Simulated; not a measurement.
# Band gap of MoSTe/MoSTe (bilayer of trigonal-prismatic sheets) from density functionals to GW, part 2 of 2

Wanted: a ladder of band gaps for MoSTe/MoSTe (bilayer of trigonal-prismatic sheets), from density functionals to G0W0.

Density functionals, hybrids and G0W0, plane waves, PAW. Known limits of the many-body steps: finite bands, screening cutoff and k mesh; no spin-orbit coupling in G0W0.

So far. Step 4 (HSE06 on the 6×6×1 mesh): Over mesh and listed points the gap is 0.977 eV, from k = Γ to k = (0.200, 0.200, 0.000). The least direct gap found is 1.969 eV, at k = (0.333, 0.333, 0.000). On the 6×6×1 mesh alone the same run gives 1.029 eV, so that mesh misses an edge of HSE06: 1.029 − 0.977 = +0.052 eV. HSE06 against PBE: 0.977 − 0.523 = +0.454 eV, with the same mesh, files and cutoff, and both edges at the same k points. The program's warnings for this run: metallic iterate.

In doubt: masses and optical values from hybrid runs of this build are listed as unsure (step 6), which bears on the screening that GW takes from such a start.

### 6. G0W0@HSE06, 6×6×1 mesh, 286 empty bands, screening to 45 eV, PAW set soft_1 files

This step: G0W0 on HSE06, plane waves, PAW; PAW set soft_1.

The input, input.yaml:

```yaml
crystal:
  lattice:
    - [3.3255730885, 0.0, 0.0]
    - [-1.6627865443, 2.8800307768, 0.0]
    - [0.0, 0.0, 43.7]
  atoms:
    - { symbol: Mo, position: [0.3333333333, 0.6666666667, 0.4264912392] }
    - { symbol: S, position: [0.6666666667, 0.3333333333, 0.460264441] }
    - { symbol: Te, position: [0.6666666667, 0.3333333333, 0.3827576964] }
    - { symbol: Mo, position: [0.3333333333, 0.6666666667, 0.5735087608] }
    - { symbol: S, position: [0.6666666667, 0.3333333333, 0.539735559] }
    - { symbol: Te, position: [0.6666666667, 0.3333333333, 0.6172423036] }
  periodic: [true, true, false]
kpoints:
  mp_grid: { grid: [6, 6, 1] }
hamiltonian:
  xc: hse06
  pseudopotentials: { kind: paw, paw: { folder: soft_1 } }
scf:
  occupations: { method: fixed }
gw:
  n_empty_bands: 286
  ecut_chi: 45
  qp_bands: [v2, c2]
  qp_kpoints: band_edges
  screening: { model: contour_deformation }
```

Launch:

```
dft run input.yaml --threads 8 --pin off --max-ram 17510MiB --backend cpu --events-out ev --progress --plain --runs-dir out
```

Numbers of over 12 decimals in the logs are rounded to 6 here.

The log of the run:

```text
[...]
Crystal: 6 atoms, lattice volume = 418.548 Å³
Basis set: ecut = 420 eV, 8295 PW (Γ)
Bands: 44, of which v1, the nominal top of the filled ones, is band 36 counted from 1 (35 counted from 0)
Symmetry: 12 space group operations
[...]
k-points: 7 of 36 (time reversal used)
[...]
1    37     -2.2937   -12.5774    -3.2722   -16.4347  0.7591    -1.6987    -1.7086  root
     1    38     -2.1916   -12.7743    -3.3096   -16.7071  0.7589    -1.5570    -1.5684  root
[...]
6    35     -5.0806   -18.2236     0.6871   -18.0263  0.7475    -4.5943    -4.5908  root
     6    36     -5.0684   -18.2411     0.6789   -18.0559  0.7477    -4.5782    -4.5747  root
     6    37     -3.0991   -15.4374    -3.3105   -19.5115  0.7411    -2.3217    -2.3355  root
     6    38     -3.0982   -15.4446    -3.3082   -19.5165  0.7411    -2.3206    -2.3344  root
[key lines of the parts left out:]
Free energy (F): -25693.122251 eV
Fermi energy:    -4.168613 eV
```

Run time: 5.9 min. Hardware: 8 threads of Arm Neoverse V1, shared host; peak memory 10 GiB.

Numbers from this step:

| Property | Result |
| --- | --- |
| bands summed | 322 |
| plane waves in the screening matrix | 269 |
| G0W0 gap over the corrected points | 1.146 eV |
| k of the valence top | 0, 0, 0 |
| k of the conduction bottom | 0.1667, 0.1667, 0 |
| starting gap on the mesh | 1.030 eV |
| Z at the valence top | 0.7524 |
| Z at the conduction bottom | 0.7602 |
| least direct G0W0 gap over the corrected points | 2.130 eV |

Over 6 of 7 irreducible mesh points the G0W0 gap is 1.146 eV, from k = Γ to k = (0.167, 0.167, 0.000). The HSE06 gap of this run on the mesh is 1.030 eV. The two states that bound the G0W0 gap lie that far apart at the start, so the correction of the gap is 1.146 − 1.030 = +0.116 eV. G0W0@HSE06 against G0W0@PBE with 653 bands: 1.146 − 0.986 = +0.160 eV. The runs also differ in empty bands (617 and 286) and screening cutoff (eV) (75.0 and 45), so how much of this comes from the start alone is not known. The program's warnings for this run: metallic iterate.

### 7. All levels together

Each gap is the least one over the points named; times are wall times on shared hosts, not benchmarks. A G0W0 time includes the run's own self-consistent start. Runs with listed points see these and the mesh alone, so an edge that moves elsewhere is missed. Rows marked * are further runs, not shown as steps, whose inputs differ from the G0W0 step on the same start in the columns given; solver thresholds can differ too.

| level | mesh | files, cutoff | bands summed, screening | points | gap (eV) | valence top | conduction bottom | least direct gap (eV) | time |
| --- | --- | --- | --- | --- | --- | --- | --- | --- | --- |
| PBE | 6×6×1 | soft_1 PAW, 420 eV | - | mesh and path | 0.523 | Γ | (0.200, 0.200, 0.000) | 1.450 | 6.7 s |
| PBE+SOC | 6×6×1 | soft_1 PAW, 420 eV | - | mesh and listed points | 0.523 | Γ | (0.200, 0.200, 0.000) | 1.388 | 25 s |
| HSE06 | 6×6×1 | soft_1 PAW, 420 eV | - | mesh and listed points | 0.977 | Γ | (0.200, 0.200, 0.000) | 1.969 | 88 s |
| G0W0@PBE* | 6×6×1 | soft_1 PAW, 420 eV | 285, 41 eV | 6 of 7 irreducible mesh points | 0.941 | Γ | (0.167, 0.167, 0.000) | 1.893 | 92 s |
| G0W0@PBE | 6×6×1 | soft_1 PAW, 420 eV | 653, 75 eV | 6 of 7 irreducible mesh points | 0.986 | Γ | (0.167, 0.167, 0.000) | 1.924 | 8.5 min |
| G0W0@HSE06 | 6×6×1 | soft_1 PAW, 420 eV | 322, 45 eV | 6 of 7 irreducible mesh points | 1.146 | Γ | (0.167, 0.167, 0.000) | 2.130 | 5.9 min |

### 8. Results

```
PBE, over mesh and path                                          : 0.523 eV
PBE+SOC, over mesh and listed points                             : 0.523 eV
HSE06, over mesh and listed points                               : 0.977 eV
G0W0@PBE (653 bands, 6×6×1), over 6 of 7 irreducible mesh points : 0.986 eV
G0W0@HSE06, over 6 of 7 irreducible mesh points                  : 1.146 eV
known limits                                                     : finite bands, screening cutoff and k mesh; no spin-orbit coupling in G0W0
```

What this shows: The rows run from 0.523 eV (PBE) to 1.146 eV (G0W0@HSE06). They differ in bands and screening cutoff of G0W0 and the points over which the gap was sought as well as in level, so only pairs that share these are like for like. PBE+SOC against PBE: 0.523 − 0.523 = +0.000 eV, with the same mesh, set of files (read in its fully relativistic form for the spin-orbit run) and cutoff, and both edges at the same k points. The spin-orbit run sees mesh and listed points alone, so its gap is an upper bound: the coupling can move an edge off these points, the more so as this crystal has no centre of inversion, and the change over the zone, its sign included where it is small, is not known. HSE06 against PBE: 0.977 − 0.523 = +0.454 eV, with the same mesh, files and cutoff, and both edges at the same k points. G0W0@PBE (653 bands, 6×6×1) moves the gap of its own start on the mesh by 0.986 − 0.563 = +0.423 eV, between the same two levels. Over mesh and path, PBE puts the conduction bottom at k = (0.200, 0.200, 0.000), where no G0W0 correction was computed. The G0W0 gap over the whole zone is therefore not known from this run; at its settings it can only be equal to or under the 0.986 eV found, and no correction is carried over from another point. For the start itself the gap is 0.523 eV over mesh and path and 0.563 eV on the mesh of the G0W0 run. G0W0@HSE06 moves the gap of its own start on the mesh by 1.146 − 1.030 = +0.116 eV, between the same two levels. Over mesh and listed points, HSE06 puts the conduction bottom at k = (0.200, 0.200, 0.000), where no G0W0 correction was computed. The G0W0 gap over the whole zone is therefore not known from this run; at its settings it can only be equal to or under the 1.146 eV found, and no correction is carried over from another point. For the start itself the gap is 0.977 eV over mesh and listed points and 1.030 eV on the mesh of the G0W0 run. What spin-orbit coupling does to the G0W0 levels was not computed, so no sum with the G0W0 gap is formed. For G0W0@PBE: from 285 bands and 41 eV to 653 bands and 75 eV the gap moves by 0.986 − 0.941 = +0.045 eV; bands and screening cutoff rise together, so their parts are not told apart. Two runs can't test a law of convergence, so the limit is not known. The other G0W0 rows are shown at one basis each (322 bands), so their distance from the limit is not known here. For G0W0@PBE (653 bands, 6×6×1): the program's warnings for this run: metallic iterate. For G0W0@HSE06: the program's warnings for this run: metallic iterate. For the further run with 285 bands on the 6×6×1 mesh, the program warns: metallic iterate. The G0W0 runs are scalar-relativistic. No pair of G0W0 runs that differ in the mesh alone is shown (6×6×1 is a supercell whose nearest images lie 20 Å apart), so the error from the mesh is not known here. G0W0 is shown with one set of atomic data (soft_1 PAW), so the error from the files is not known here.

[Paths, hosts, dates, memory and timing lines, banners, echoed tables and standing remarks are left out of the program output.]

[Logs are printed without paths, hosts, clocks, repeated set-up lines and the standing remarks that a program may print on its own settings, such as how far it seeks lower states.]

[Runs of the session that timed out or met a known fault of the program may be left out.]

[Cells called generated may have been cut or substituted from an entry of the Crystallography Open Database or the Materials Project.]

[Hosts, paths, dates, database ids (printed as entryN), source tags and the programs' standing remarks are cut or masked in the printed files.]
